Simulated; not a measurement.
Entries from a set of simulations; values are calculated unless marked as measured.

```cif
data_sbmo8
_symmetry_space_group_name_H-M 'P 1'
_symmetry_Int_Tables_number 1
_cell_length_a 4.4548
_cell_length_b 3.1500
_cell_length_c 26.2214
_cell_angle_alpha 90.000
_cell_angle_beta 90.000
_cell_angle_gamma 90.000
_cell_volume 367.95
loop_
_atom_site_label
_atom_site_type_symbol
_atom_site_fract_x
_atom_site_fract_y
_atom_site_fract_z
_atom_site_occupancy
Mo1 Mo 0.00000 0.00000 0.32416 1
Mo2 Mo 0.50000 0.50000 0.32416 1
Mo3 Mo 0.00000 0.50000 0.40911 1
Mo4 Mo 0.50000 0.00000 0.40911 1
Mo5 Mo 0.00000 0.00000 0.49361 1
Mo6 Mo 0.50000 0.50000 0.49536 1
Mo7 Mo 0.00000 0.50000 0.57672 1
Mo8 Mo 0.50000 0.00000 0.58117 1
Sb9 Sb 0.00000 0.00000 0.66402 1
_calc_subject 'Simulated STM of Mo(110)-(rectangular two-atom cell)-Sb, longbridge site'
_calc_method 'plane-wave DFT, PBE, built-in PAW; Tersoff-Hamann images (and 3 further levels or steps)'
_calc_program 'unnamed code'
_calc_settings_of_one_run 'cutoff 420 eV, 14×20×1 k-mesh, Fermi-Dirac occupations, smearing width 0.05 eV, surface Mo(110)-(rectangular two-atom cell)-Sb, longbridge site, biases (-0.2, -0.7, -1.5, 0.2, 0.7, 1.5) V, heights (3.5) Å, PAW set soft 2'
_calc_cost '6 runs, 9.8 min in all on 4 threads of Intel Xeon Platinum 8375C at 2.90GHz (Ice Lake), shared host (the runs of this entry)'
_calc_notes 'The program’s warnings: published levels not confirmed and xc potential rough in thin density. The in-plane cell was held at the value typed in, not relaxed. Spin-orbit coupling is left out, which matters for the bands of elements this heavy.'
_calc_work_function '4.70 eV'
_calc_filled_states_sample_bias_minus_0p2_v_setpoint_the_mean_density_at_3p5_a 'corrugation 0.92 Å, highest over Sb'
_calc_filled_states_sample_bias_minus_0p7_v_setpoint_the_mean_density_at_3p5_a 'corrugation 0.80 Å, highest over Sb'
_calc_filled_states_sample_bias_minus_1p5_v_setpoint_the_mean_density_at_3p5_a 'corrugation 0.68 Å, highest over Sb'
_calc_empty_states_sample_bias_plus_0p2_v_setpoint_the_mean_density_at_3p5_a 'corrugation 0.44 Å, highest over Sb'
_calc_empty_states_sample_bias_plus_0p7_v_setpoint_the_mean_density_at_3p5_a 'corrugation 0.41 Å, highest over Sb'
_calc_empty_states_sample_bias_plus_1p5_v_setpoint_the_mean_density_at_3p5_a 'corrugation 0.39 Å, highest over Sb'
```

[Logs are printed without paths, hosts, clocks, repeated set-up lines and the standing remarks that a program may print on its own settings, such as how far it seeks lower states.]

[Hosts, paths, dates, database ids (printed as entryN), source tags and the programs' standing remarks are cut or masked in the printed files.]
